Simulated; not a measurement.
# Zr2CCl2 MXene bilayer, AB: dipole of the cell against applied field, fitted and tested on a withheld row

System: Zr2CCl2 MXene bilayer, AB, 4 Cl, 4 Zr and 2 C in the cell. Cell as run: a = 3.409, b = 3.409, c = 33.392 Å, angles 90.0, 90.0, 120.0°, 10 atoms. From the study “Zr2CCl2 MXene bilayer (AB) in a perpendicular field”.

Method: plane-wave DFT, PBE-D3(BJ), built-in PAW; response to a field along the normal, atoms held. The program's warnings: vacuum below Fermi and xc potential rough in thin density. There is no gap over 0.03 eV, with or without the field. The main runs have no spin polarisation; a magnetic state could lie lower and would change these results. The field series itself is without spin-orbit coupling.

Computed values, one withheld:

| applied field (V/Å) | dipole of the cell (e·Å) |
| --- | --- |
| -0.25 | -0.2310 |
| -0.03 | -0.0277 |
| 0 | 0.0000 |
| 0.03 | 0.0277 |
| 0.15 | ? |
| 0.25 | 0.2310 |

Q: What dipole of the cell should the row at applied field = 0.15 V/Å hold? Fit a suitable law to the other rows.

**Law.** In a weak field the induced dipole is proportional to the field, so the points should lie on a straight line whose intercept is the permanent dipole. In symbols, p = c0 + c1 F, with dipole of the cell in e·Å.

**Fit.** Least squares on 5 rows: the means are 0 for F and 5.5511e-18 for the value; the sums about the means are Sxx = 0.1268 and Sxy = 0.117162. So c1 = Sxy/Sxx = 0.923991 and c0 = 5.5511e-18 − c1 × 0 = 0.

| applied field (V/Å) | computed | fit | computed − fit |
| --- | --- | --- | --- |
| -0.25 | -0.2310 | -0.23100 | 0.00000 |
| -0.03 | -0.0277 | -0.02772 | 0.00002 |
| 0 | 0.0000 | 0.00000 | 0.00000 |
| 0.03 | 0.0277 | 0.02772 | -0.00002 |
| 0.25 | 0.2310 | 0.23100 | 0.00000 |

The slope, 0.924 e Å²/V, is the response of the cell; times 14.40 eV Å it is a polarisability volume α of 13.3 Å³. Over the cell's area of 10.06 Å², 4πα/A = 16.6 Å, which in a slab model is d (1 − 1/ε).

**Prediction.** At applied field = 0.15 V/Å the law predicts 0.13860 e·Å. The computed value is 0.1386 e·Å, within one unit of its last digit of the prediction. The row lies between fitted rows, so this is an interpolation. The miss is of the size of the rounding of the printed values.

Measured cost of this study's runs, whether or not they are used above (PBE-D3(BJ), Zr2CCl2, 10 atoms, k-mesh 18×18×1, cutoff 420 eV), all on 8 threads of AMD EPYC 7R32 (Zen 2), shared host:

| run | runs | wall time |
| --- | --- | --- |
| SCF, bands and DOS | 2 | 26 to 36 s each |
| SCF and bands | 4 | 24 to 26 s each |

[Hosts, paths, dates, database ids (printed as entryN), source tags and the programs' standing remarks are cut or masked in the printed files.]

[Maps of the electrostatic potential energy from the program leave out the sawtooth potential of an applied field or a dipole correction, so their vacuum need not be flat; planar profiles and work functions include it.]
